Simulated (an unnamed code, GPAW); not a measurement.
# Ru chain with one N atom in line: current against bias, fitted and tested on a withheld row

System: Ru chain with one N atom in line, 16 Ru and 1 N in the cell. Cell as run: a = 9.000, b = 9.000, c = 37.169 Å, angles 90.0, 90.0, 90.0°, 17 atoms.

Method: unnamed-code plane waves; relaxation of the junction with the lead ends held; PAW set soft_1; GPAW LCAO, PAW setups; Landauer transmission from Green's functions with principal layers (ASE), zero bias (GPAW 26.7.0). Settings shared by all rows: DZP basis, PBE, grid spacing 0.18 Å, smearing width 0.1 eV, energies (-2, 2, 0.025) eV, broadening 0.0001 eV, 1×1×2 SCF mesh, 10 k-points along the leads, period 11.25 Å, temperature 300 K. The run had no spin polarisation, so a magnetic state, which chains and small molecules with open shells often have, wasn't tested. The currents use the zero-bias T(E) throughout, which holds only while the bias is small against the distance to the nearest feature.

Current through one cell, from the zero-bias transmission. not self-consistent under bias; the bias window is split evenly.

Results; the value marked ? is withheld:

```
bias (V)  current (μA)
     0.1          19.8
     0.2          39.6
     0.5             ?
       1         195.7
     1.5         290.6
       2         382.3
```

What current should the row at bias = 0.5 V hold? Fit a suitable law to the other rows.

**Law.** With a transmission fixed at zero bias and a window split evenly, the current is odd in the bias: the first term is the conductance and the next ones follow the change of the transmission across the window. In symbols, I = c1 V + c3 V³ + c5 V⁵, with current in μA.

**Fit.** Least squares on 5 rows gives c1 = 197.534, c3 = -1.8304 and c5 = 0.058806.

```csv
bias (V),computed,fit,computed − fit
0.1,19.8,19.75,0.05
0.2,39.6,39.49,0.11
1,195.7,195.76,-0.06
1.5,290.6,290.57,0.03
2,382.3,382.31,-0.01
```

In this fit the linear term is a conductance of 2.55 G₀ (G₀ = 77.48 μS).

**Prediction.** At bias = 0.5 V the law predicts 98.54 μA. The computed value is 98.7 μA, 0.16 above the prediction (0.2 % of it). The row lies between fitted rows, so this is an interpolation. The miss is 2.6 times the rms residual of the fit, 0.06.

Measured cost: 9.4 min on 1 thread of Intel Xeon Platinum 8375C at 2.90GHz (Ice Lake), shared host (GPAW, transmission, PBE, LCAO, Ru16N, 17 atoms, k-mesh 1×1×2, basis dzp, transverse mesh 1×1).

[Logs are printed without paths, hosts, clocks, repeated set-up lines and the standing remarks that a program may print on its own settings, such as how far it seeks lower states.]

[Hosts, paths, dates, database ids (printed as entryN), source tags and the programs' standing remarks are cut or masked in the printed files.]
